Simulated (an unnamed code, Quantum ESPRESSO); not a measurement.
# Thickness dependence of honeycomb AlAs, part 6 of 8

What does each added layer of honeycomb AlAs bring in screening, and what does it do to the gap?

Quantum ESPRESSO 7.5; plane-wave DFT, PBE, GBRV ultrasoft pseudopotentials; geometry by the unnamed code with PAW datasets.

So far. Step 13 (Potential by pp.x, 2 layers): The slope in the vacuum is 0.100 eV/Å for an applied 0.10 V/Å, as it should be. Step 14 (Bands along a path, 2 layers: no field): Along this path the valence top lies at Γ and the conduction bottom at M.

### 16. Relaxation with the unnamed code, 3 layers

Level of this step: plane-wave DFT, PBE-D3(BJ), unnamed-code PAW (unnamed code).

System of this step: honeycomb AlAs, 3 layers, AA' stacking. The cell holds 6 atoms: 3 As and 3 Al. Its edges and angles: a = 4.070 Å, b = 4.070 Å, c = 25.100 Å, α = 90.0°, β = 90.0°, γ = 120.0°. It derives from AlAs. Vacuum lies along c.

The input, input.yaml:

```yaml
crystal:
  lattice:
    - [4.07, 0.0, 0.0]
    - [-2.035, 3.5247233934, 0.0]
    - [0.0, 0.0, 25.1]
  atoms:
    - { symbol: As, position: [0.6666666667, 0.3333333333, 0.3386454183] }
    - { symbol: Al, position: [0.3333333333, 0.6666666667, 0.3585657371] }
    - { symbol: As, position: [0.3333333333, 0.6666666667, 0.4900398406] }
    - { symbol: Al, position: [0.6666666667, 0.3333333333, 0.5099601594] }
    - { symbol: As, position: [0.6666666667, 0.3333333333, 0.6414342629] }
    - { symbol: Al, position: [0.3333333333, 0.6666666667, 0.6613545817] }
kpoints:
  mp_grid: { grid: [6, 6, 1] }
hamiltonian:
  xc: pbe
  dispersion: d3bj
scf:
  occupations: { method: fermi_dirac, width: 0.05 }
  convergence: { dr2_threshold: 1.0e-08 }
efield:
  axis: 3
  dipole_correction: true
  ramp_position: 0.97
  ramp_width: 0.04
relax:
  f_tol: 0.01
  cell: { fix: [c, alpha, beta] }
output:
  write_potential: true
  write_density: true
  volumetric_format: npy
```

Started as:

```
$ dft run input.yaml --threads 2 --pin off --max-ram 4096MiB --backend cpu --events-out ev --progress --plain --runs-dir out
```

Numbers of over 12 decimals in the logs are rounded to 6 here.

The log of the run:

```text
[...]
Crystal: 6 atoms, lattice volume = 360.075 Å³
Basis set: ecut = 420 eV, 7043 PW (Γ), exchange–correlation on 60×60×360 points (8 copies of the dense FFT grid, shifted against one another)
Bands: 33, of which v1, the nominal top of the filled ones, is band 27 counted from 1 (26 counted from 0)
Symmetry: 6 space group operations
[...]
k-points: 7 of 36 (time reversal used)
[...]
SCF iter   1: F=—  HF=-16182.619952 eV  |F-HF|=—  |Δ(HF+E_count)|=         —  Δρ=3.01e-3  dr2=1.02e0  ethr=1.77e-3  p=0.110 e·Å  D=5.52e-2 V/Å  ΔV_dip=-1.39 eV  dr2_dipole=5.69e-1  V_vac-E_F(+/−)=3.59/4.98 eV  ⟨swp⟩=8.3  Hψ=1111  notcnv=0
[...]
SCF iter  16: F=-16182.482440 eV  HF=-16182.482440 eV  |F-HF|=3.20e-9  |Δ(HF+E_count)|=   2.07e-9  Δρ=2.18e-7  dr2=2.49e-9  ethr=1.15e-11  p=0.204 e·Å  D=1.03e-1 V/Å  ΔV_dip=-2.57 eV  dr2_dipole=1.44e-9  V_vac-E_F(+/−)=3.08/5.65 eV  ⟨swp⟩=6.0  Hψ=1278  notcnv=0
SCF 1 converged in 16 iterations: F = -16182.482440 eV  dr2 = 2.49e-9
[...]
relax step   1: F+E_penalty+E_count = -16182.48244028 eV  Δ(F+E_penalty+E_count) = +0.000e0 eV  max|allowed force component| = 4.475e-1 eV/Å  Δτ_max = 0.0000 Å  P = -0.895 GPa  Ω = 360.075 Å³  fix = [c, alpha, beta]  reactions: c -1.516 GPa  (16 SCF iters, accepted)
Crystal: 6 atoms, lattice volume = 355.067 Å³
Basis set: ecut = 420 eV, 6959 PW (Γ), exchange–correlation on 60×60×360 points (8 copies of the dense FFT grid, shifted against one another)
[...]
SCF iter   9: F=-16182.703859 eV  HF=-16182.703859 eV  |F-HF|=2.51e-9  |Δ(HF+E_count)|=   3.12e-8  Δρ=4.40e-7  dr2=3.65e-9  ethr=1.57e-11  p=0.207 e·Å  D=1.06e-1 V/Å  ΔV_dip=-2.65 eV  dr2_dipole=1.07e-9  V_vac-E_F(+/−)=3.06/5.72 eV  ⟨swp⟩=6.0  Hψ=1396  notcnv=0
SCF 2 converged in 9 iterations: F = -16182.703859 eV  dr2 = 3.65e-9
relax step   2: F+E_penalty+E_count = -16182.70385890 eV  Δ(F+E_penalty+E_count) = -2.214e-1 eV  max|allowed force component| = 5.112e-1 eV/Å  Δτ_max = 0.1946 Å  P = -0.571 GPa  Ω = 355.067 Å³  energy of the carried Pulay correction = +3.418e-4 eV  fix = [c, alpha, beta]  reactions: c -1.639 GPa  (9 SCF iters, accepted)
Crystal: 6 atoms, lattice volume = 352.669 Å³
Basis set: ecut = 420 eV, 6899 PW (Γ), exchange–correlation on 60×60×360 points (8 copies of the dense FFT grid, shifted against one another)
[...]
SCF iter   9: F=-16182.930305 eV  HF=-16182.930305 eV  |F-HF|=4.16e-9  |Δ(HF+E_count)|=   3.08e-8  Δρ=6.30e-7  dr2=5.29e-9  ethr=1.85e-11  p=0.207 e·Å  D=1.06e-1 V/Å  ΔV_dip=-2.67 eV  dr2_dipole=1.44e-9  V_vac-E_F(+/−)=3.08/5.75 eV  ⟨swp⟩=9.4  Hψ=1425  notcnv=0
SCF 3 converged in 9 iterations: F = -16182.930305 eV  dr2 = 5.29e-9
[...]
relax step   3: F+E_penalty+E_count = -16182.93030478 eV  Δ(F+E_penalty+E_count) = -2.264e-1 eV  max|allowed force component| = 4.750e-1 eV/Å  Δτ_max = 0.1947 Å  P = -0.333 GPa  Ω = 352.669 Å³  energy of the carried Pulay correction = +5.072e-4 eV  fix = [c, alpha, beta]  reactions: c -1.445 GPa  (9 SCF iters, accepted)
[... from here on, the SCF cycles and remarks between the steps are left out ...]
relax step   4: F+E_penalty+E_count = -16183.05666608 eV  Δ(F+E_penalty+E_count) = -1.264e-1 eV  max|allowed force component| = 3.697e-1 eV/Å  Δτ_max = 0.1949 Å  P = -0.514 GPa  Ω = 355.212 Å³  energy of the carried Pulay correction = +3.318e-4 eV  fix = [c, alpha, beta]  reactions: c -0.629 GPa  (9 SCF iters, accepted)
relax step   5: F+E_penalty+E_count = -16183.08850436 eV  Δ(F+E_penalty+E_count) = -3.184e-2 eV  max|allowed force component| = 2.690e-1 eV/Å  Δτ_max = 0.1943 Å  P = +0.492 GPa  Ω = 352.975 Å³  energy of the carried Pulay correction = +4.860e-4 eV  fix = [c, alpha, beta]  reactions: c +0.320 GPa  (9 SCF iters, accepted)
relax step   6: F+E_penalty+E_count = -16183.11757266 eV  Δ(F+E_penalty+E_count) = -2.907e-2 eV  max|allowed force component| = 6.619e-2 eV/Å  Δτ_max = 0.0957 Å  P = -0.003 GPa  Ω = 360.991 Å³  energy of the carried Pulay correction = -6.199e-5 eV  fix = [c, alpha, beta]  reactions: c -0.040 GPa  (8 SCF iters, accepted)
relax step   7: F+E_penalty+E_count = -16183.12617164 eV  Δ(F+E_penalty+E_count) = -8.599e-3 eV  max|allowed force component| = 1.549e-1 eV/Å  Δτ_max = 0.0778 Å  P = -0.091 GPa  Ω = 363.747 Å³  energy of the carried Pulay correction = -2.476e-4 eV  fix = [c, alpha, beta]  reactions: c -0.111 GPa  (8 SCF iters, accepted)
relax step   8: F+E_penalty+E_count = -16183.17812732 eV  Δ(F+E_penalty+E_count) = -5.196e-2 eV  max|allowed force component| = 4.223e-1 eV/Å  Δτ_max = 0.1676 Å  P = -0.220 GPa  Ω = 368.643 Å³  energy of the carried Pulay correction = -5.738e-4 eV  fix = [c, alpha, beta]  reactions: c -0.226 GPa  (8 SCF iters, accepted)
relax step   9: F+E_penalty+E_count = -16183.33071443 eV  Δ(F+E_penalty+E_count) = -1.526e-1 eV  max|allowed force component| = 7.826e-1 eV/Å  Δτ_max = 0.1983 Å  P = -0.456 GPa  Ω = 371.543 Å³  energy of the carried Pulay correction = -7.650e-4 eV  fix = [c, alpha, beta]  reactions: c -0.468 GPa  (9 SCF iters, accepted)
relax step  10: F+E_penalty+E_count = -16183.54782301 eV  Δ(F+E_penalty+E_count) = -2.171e-1 eV  max|allowed force component| = 7.985e-1 eV/Å  Δτ_max = 0.1988 Å  P = -0.578 GPa  Ω = 371.685 Å³  energy of the carried Pulay correction = -7.743e-4 eV  fix = [c, alpha, beta]  reactions: c -0.296 GPa  (8 SCF iters, accepted)
relax step  11: F+E_penalty+E_count = -16183.70909963 eV  Δ(F+E_penalty+E_count) = -1.613e-1 eV  max|allowed force component| = 4.282e-1 eV/Å  Δτ_max = 0.1992 Å  P = -0.554 GPa  Ω = 369.810 Å³  energy of the carried Pulay correction = -6.509e-4 eV  fix = [c, alpha, beta]  reactions: c +0.325 GPa  (8 SCF iters, accepted)
relax step  12: F+E_penalty+E_count = -16183.83865031 eV  Δ(F+E_penalty+E_count) = -1.296e-1 eV  max|allowed force component| = 2.031e-1 eV/Å  Δτ_max = 0.1904 Å  P = +0.126 GPa  Ω = 347.929 Å³  energy of the carried Pulay correction = +8.373e-4 eV  fix = [c, alpha, beta]  reactions: c -0.066 GPa  (13 SCF iters, accepted)
relax step  13: F+E_penalty+E_count = -16183.85192502 eV  Δ(F+E_penalty+E_count) = -1.327e-2 eV  max|allowed force component| = 8.764e-2 eV/Å  Δτ_max = 0.0429 Å  P = -0.035 GPa  Ω = 349.779 Å³  energy of the carried Pulay correction = +7.079e-4 eV  fix = [c, alpha, beta]  reactions: c -0.040 GPa  (8 SCF iters, accepted)
relax step  14: F+E_penalty+E_count = -16183.85230186 eV  Δ(F+E_penalty+E_count) = -3.768e-4 eV  max|allowed force component| = 6.256e-2 eV/Å  Δτ_max = 0.0151 Å  P = +0.039 GPa  Ω = 349.822 Å³  energy of the carried Pulay correction = +7.049e-4 eV  fix = [c, alpha, beta]  reactions: c +0.035 GPa  (7 SCF iters, accepted)
relax step  15: F+E_penalty+E_count = -16183.85266263 eV  Δ(F+E_penalty+E_count) = -3.608e-4 eV  max|allowed force component| = 6.171e-3 eV/Å  Δτ_max = 0.0068 Å  P = -0.000 GPa  Ω = 349.803 Å³  energy of the carried Pulay correction = +7.062e-4 eV  fix = [c, alpha, beta]  reactions: c +0.001 GPa  (7 SCF iters, accepted)
Basis set: ecut = 420 eV, 6863 PW (Γ), exchange–correlation on 54×54×360 points (8 copies of the dense FFT grid, shifted against one another)
[...]
SCF iter   4: F=-16183.852034 eV  HF=-16183.852034 eV  |F-HF|=4.65e-9  |Δ(HF+E_count)|=   5.42e-9  Δρ=6.05e-7  dr2=4.25e-9  ethr=1.85e-11  p=0.124 e·Å  D=6.43e-2 V/Å  ΔV_dip=-1.62 eV  dr2_dipole=1.30e-9  V_vac-E_F(+/−)=4.15/5.77 eV  ⟨swp⟩=10.1  Hψ=1599  notcnv=0
SCF 16 converged in 4 iterations: F = -16183.852034 eV  dr2 = 4.25e-9
relax step  16: F+E_penalty+E_count = -16183.85203414 eV  Δ(F+E_penalty+E_count) = +6.285e-4 eV  max|allowed force component| = 6.142e-3 eV/Å  Δτ_max = 0.0000 Å  P = -0.002 GPa  Ω = 349.803 Å³  fix = [c, alpha, beta]  reactions: c +0.000 GPa  stress off target by 3.72e-3 GPa on what of the cell is left free  SCF on the basis re-selected at this cell (its energy is not comparable with the rows above)  (4 SCF iters)
[...]
SCF converged after 4 iterations
Free energy (F): -16183.852034 eV
[...]
Internal energy: -16183.846805 eV  (E = F + TS)
E sigma→0 (E₀):  -16183.849420 eV
Entropy (-TS):   -0.005229 eV (-0.872 meV/atom)
Fermi energy:    -0.316835 eV
Dipole field:    D = 0.064383 V/Å  (p = 0.124460 e·Å, saw-weighted, corrected)
Work function:   Φ+ = 4.1527 eV   Φ− = 5.7687 eV
[...]
--- Forces (eV/Å), atoms counted from 1 ---
  atom   1  As    -0.00000000     0.00000000     0.00242102
  atom   2  Al     0.00000000    -0.00000000    -0.00614629
  atom   3  As     0.00000000    -0.00000000     0.00154271
  atom   4  Al    -0.00000000     0.00000000     0.00146049
  atom   5  As    -0.00000000     0.00000000    -0.00510280
  atom   6  Al     0.00000000    -0.00000000     0.00579934
  max |Σ_I F_I| component: 2.55e-5 eV/Å
--- Stress (GPa, compression-positive) ---
       -0.003717       0.000000      -0.000000
        0.000000      -0.003717      -0.000000
        0.000000      -0.000000       0.000266
  P = ⅓ Tr σ = -0.0024 GPa (-0.024 kbar)
--- Band table (eV; the first three rows and the last of 7) ---
  k-point 0: bands = [... 23 lower, -1.6049, -1.1983, -0.5469, -0.5469, -0.2016, 1.2867, 1.7446, 2.5153, ... 2 higher]
  k-point 1: bands = [... 23 lower, -1.9971, -1.8810, -1.0205, -0.8969, 0.8155, 2.0026, 2.2144, 2.6495, ... 2 higher]
  k-point 2: bands = [... 23 lower, -2.5623, -2.3680, -1.4353, -0.9563, 0.1398, 1.3705, 1.8333, 2.3875, ... 2 higher]
  k-point 6: bands = [... 23 lower, -3.2867, -3.2822, -3.0966, -0.4156, 1.1148, 1.3645, 2.4588, 4.2055, ... 2 higher]
--- Relaxed structure (15 steps of the walk, 15 accepted, 1 SCFs on fresh bases) ---
[...]
cell:  # Å, volume = 349.8032 Å³
    - [4.011527, -4.327855787276867e-18, 0]
    - [-2.005764, 3.474084, 0]
    - [0, 0, 25.1]
  atoms:
    - { symbol: As, position: [0.666667, 0.333333, 0.360485] }
    - { symbol: Al, position: [0.333333, 0.666667, 0.384007] }
    - { symbol: As, position: [0.333333, 0.666667, 0.494149] }
    - { symbol: Al, position: [0.666667, 0.333333, 0.527577] }
    - { symbol: As, position: [0.666667, 0.333333, 0.633309] }
    - { symbol: Al, position: [0.333333, 0.666667, 0.600473] }
```

It took 66 s on 2 threads of Arm Neoverse V1, shared host; peak memory 0.54 GiB; 2.1 min of CPU time.

Step by step:

```tsv
step	energy less that of the first step (eV)	largest force component (eV/Å)	pressure (GPa)	volume (Å³)
1	0.0000	0.4475	-0.90	360.08
2	-0.2214	0.5112	-0.57	355.07
3	-0.4479	0.4750	-0.33	352.67
4	-0.5742	0.3697	-0.51	355.21
5	-0.6061	0.2690	0.49	352.97
6	-0.6351	0.0662	0.00	360.99
7	-0.6437	0.1549	-0.09	363.75
8	-0.6957	0.4223	-0.22	368.64
9	-0.8483	0.7826	-0.46	371.54
10	-1.0654	0.7985	-0.58	371.68
11	-1.2267	0.4282	-0.55	369.81
12	-1.3562	0.2031	0.13	347.93
13	-1.3695	0.0876	-0.03	349.78
14	-1.3699	0.0626	0.04	349.82
15	-1.3702	0.0062	0.00	349.80
16*	-1.3696	0.0061	0.00	349.80
```

Relaxation steps marked * repeat the geometry before them on a plane-wave basis chosen anew for their cell, so energy and pressure can jump there.

```tsv
cell as run	before	after	change
a (Å)	4.070	4.012	-1.4 %
b (Å)	4.070	4.012	-1.4 %
```

The atoms that moved most (Å, along periodic axes as changes of fractional coordinates times the final cell, across vacuum about the mean position):

```tsv
atom	dx	dy	dz	length
Al6	0.000	0.000	-1.528	1.528
Al2	0.000	0.000	0.639	0.639
As1	0.000	0.000	0.548	0.548
Al4	0.000	0.000	0.442	0.442
As5	0.000	0.000	-0.204	0.204
As3	0.000	0.000	0.103	0.103
```

The relaxed structure:

```xyz
6
Lattice="4.0115 0.0000 0.0000 -2.0058 3.4741 0.0000 0.0000 0.0000 25.1000" Properties=species:S:1:pos:R:3
As    2.0058    1.1580    9.0482
Al    0.0000    2.3161    9.6386
As    0.0000    2.3161   12.4032
Al    2.0058    1.1580   13.2422
As    2.0058    1.1580   15.8960
Al    0.0000    2.3161   15.0719
```

Read from the output:

- free energy: -16183.8520 eV
- energy at zero smearing: -16183.8494 eV
- smearing term TS: 0.005229 eV
- Fermi energy: -0.3168 eV
- gap by band count: 0.2141 eV
- dipole along the normal: 0.1245 e·Å
- vacuum level at the upper face over a Fermi level inside the gap: 4.153 eV
- vacuum level at the lower face over a Fermi level inside the gap: 5.769 eV

### 17. Self-consistent run, 3 layers: no field

Level of this step: plane-wave DFT, PBE, GBRV ultrasoft pseudopotentials (Quantum ESPRESSO 7.5).

The input, n3.f0.in:

```
&control
  prefix = 'n3.f0'
  outdir = './out'
  pseudo_dir = './pseudo'
  calculation = 'scf'
  tprnfor = .true.
  tefield = .true.
  dipfield = .true.
/
&system
  ibrav = 0
  nat = 6
  ntyp = 2
  ecutwfc = 40
  ecutrho = 200
  occupations = 'smearing'
  smearing = 'fd'
  degauss = 0.004
  edir = 3
  emaxpos = 0.97
  eopreg = 0.04
  eamp = 0.0
  nbnd = 16
/
&electrons
  conv_thr = 1e-09
  mixing_beta = 0.4
  electron_maxstep = 120
  mixing_mode = 'plain'
/
ATOMIC_SPECIES
  As  74.9216  as_pbe_v1.uspp.F.UPF
  Al  26.9815  al_pbe_v1.uspp.F.UPF
CELL_PARAMETERS angstrom
  4.01152721086578 -0.00000000000000 -0.00000000000000
  -2.00576360543289 3.47408447258230 0.00000000000000
  -0.00000000000000 -0.00000000000000 25.10000000000000
ATOMIC_POSITIONS crystal
  As  0.666666666667 0.333333333333 0.360484995784
  Al  0.333333333333 0.666666666667 0.384007259949
  As  0.333333333333 0.666666666667 0.494149490941
  Al  0.666666666667 0.333333333333 0.527576715446
  As  0.666666666667 0.333333333333 0.633308729242
  Al  0.333333333333 0.666666666667 0.600472808638
K_POINTS automatic
  6 6 1 0 0 0
```

Started as:

```
$ OMP_NUM_THREADS=1 mpirun -n 2 pw.x -nk 2 -in n3.f0.in > n3.f0.out
```

The log of the run:

```text
[banner, memory and clock lines left out]
Program PWSCF v.7.5 starts
[...]
number of electrons       =        24.00
     number of Kohn-Sham states=           16
     kinetic-energy cutoff     =      40.0000  Ry
     charge density cutoff     =     200.0000  Ry
[...]
number of k points=    20  Fermi-Dirac smearing, width (Ry)=  0.0040
[...]
Dense  grid:   112665 G-vectors     FFT dimensions: (  36,  36, 216)
[...]
negative rho (up, down):  2.518E-04 0.000E+00
[...]
Starting wfcs are   24 randomized atomic wfcs
[...]
negative rho (up, down):  2.725E-04 0.000E+00
[...]
estimated scf accuracy    <       0.32978272 Ry
[...]
negative rho (up, down):  3.189E-04 0.000E+00
[...]
estimated scf accuracy    <      25.78532753 Ry
[...]
negative rho (up, down):  3.400E-04 0.000E+00
[...]
estimated scf accuracy    <       0.21170187 Ry
[...]
negative rho (up, down):  3.582E-04 0.000E+00
[...]
estimated scf accuracy    <       0.10917009 Ry
[...]
negative rho (up, down):  3.786E-04 0.000E+00
[...]
estimated scf accuracy    <       0.07125781 Ry
[...]
negative rho (up, down):  3.885E-04 0.000E+00
[...]
estimated scf accuracy    <       0.02045435 Ry
[...]
negative rho (up, down):  3.959E-04 0.000E+00
[...]
estimated scf accuracy    <       0.00970301 Ry
[...]
negative rho (up, down):  4.078E-04 0.000E+00
[...]
estimated scf accuracy    <       0.00490263 Ry
[...]
negative rho (up, down):  4.161E-04 0.000E+00
[...]
estimated scf accuracy    <       0.00041406 Ry
[...]
negative rho (up, down):  4.175E-04 0.000E+00
[...]
estimated scf accuracy    <       0.00004937 Ry
[...]
negative rho (up, down):  4.187E-04 0.000E+00
[...]
estimated scf accuracy    <       0.00000493 Ry
[...]
negative rho (up, down):  4.193E-04 0.000E+00
[...]
estimated scf accuracy    <       0.00001027 Ry
[...]
negative rho (up, down):  4.195E-04 0.000E+00
[...]
estimated scf accuracy    <       0.00000137 Ry
[...]
negative rho (up, down):  4.197E-04 0.000E+00
[...]
estimated scf accuracy    <       0.00000017 Ry
[...]
negative rho (up, down):  4.198E-04 0.000E+00
[...]
estimated scf accuracy    <       0.00000006 Ry
[...]
negative rho (up, down):  4.199E-04 0.000E+00
[...]
estimated scf accuracy    <          2.8E-09 Ry
[...]
negative rho (up, down):  4.199E-04 0.000E+00
[...]
Total length         45.5348 bohr
[...]
estimated scf accuracy    <          1.8E-09 Ry
[...]
negative rho (up, down):  4.199E-04 0.000E+00
[...]
Computed dipole along edir(3) :
        Dipole                0.2325 Ry au,          0.5910 Debye
        Dipole field          0.0012 Ry au,
        Potential amp.       -0.1127 Ry
        Total length         45.5348 bohr
[...]
the Fermi energy is    -0.9030 ev
!    total energy              =    -141.04297568 Ry
     estimated scf accuracy    <          9.5E-11 Ry
     smearing contrib. (-TS)   =      -0.00048470 Ry
     internal energy E=F+TS    =    -141.04249098 Ry
[...]
one-electron contribution =    -445.75470182 Ry
     hartree contribution      =     228.13767415 Ry
     xc contribution           =    -107.56720266 Ry
     ewald contribution        =     184.14145157 Ry
     electric field correction =       0.00028778 Ry
     convergence has been achieved in  18 iterations
     negative rho (up, down):  4.199E-04 0.000E+00
[...]
Total force =     0.008574     Total SCF correction =     0.000021
[...]
```

Read from the output:

| Quantity | Value |
| --- | --- |
| free energy | -1918.9874 eV |
| energy at zero smearing | -1918.9841 eV |
| Fermi energy | -0.903 eV |
| dipole along the normal | 0.1230 e·Å |
| valence top, on the run's zero | -0.9994 eV |
| conduction bottom, on the run's zero | -0.7962 eV |
| gap by band count | 0.2032 eV |

### 18. Electrostatic potential, 3 layers

The input, n3.f0.pot.in:

```
&inputpp
  prefix = 'n3.f0'
  outdir = './out'
  filplot = 'n3.f0.pot.dat'
  plot_num = 11
/
```

Started as:

```
$ OMP_NUM_THREADS=1 mpirun -n 2 pp.x -in n3.f0.pot.in > n3.f0.pot.out
```

This step gave:

| Property | Result |
| --- | --- |
| slope of the potential above | 4.65e-5 eV/Å |
| upper vacuum line continued to the top atoms, over the valence top | 4.259 eV |
| slope of the potential below | -4.92e-5 eV/Å |
| lower vacuum line continued to the bottom atoms, over the valence top | 5.856 eV |
| vacuum level at the upper face over the valence top of the mesh | 4.259 eV |
| vacuum level at the lower face over the valence top of the mesh | 5.857 eV |

[end of part 6 of 8]

[Logs are printed without paths, hosts, clocks, repeated set-up lines and the standing remarks that a program may print on its own settings, such as how far it seeks lower states.]

[Hosts, paths, dates, database ids (printed as entryN), source tags and the programs' standing remarks are cut or masked in the printed files.]

[Maps of the electrostatic potential energy from the unnamed code leave out the sawtooth potential of an applied field or a dipole correction, so their vacuum need not be flat; planar profiles and work functions include it.]
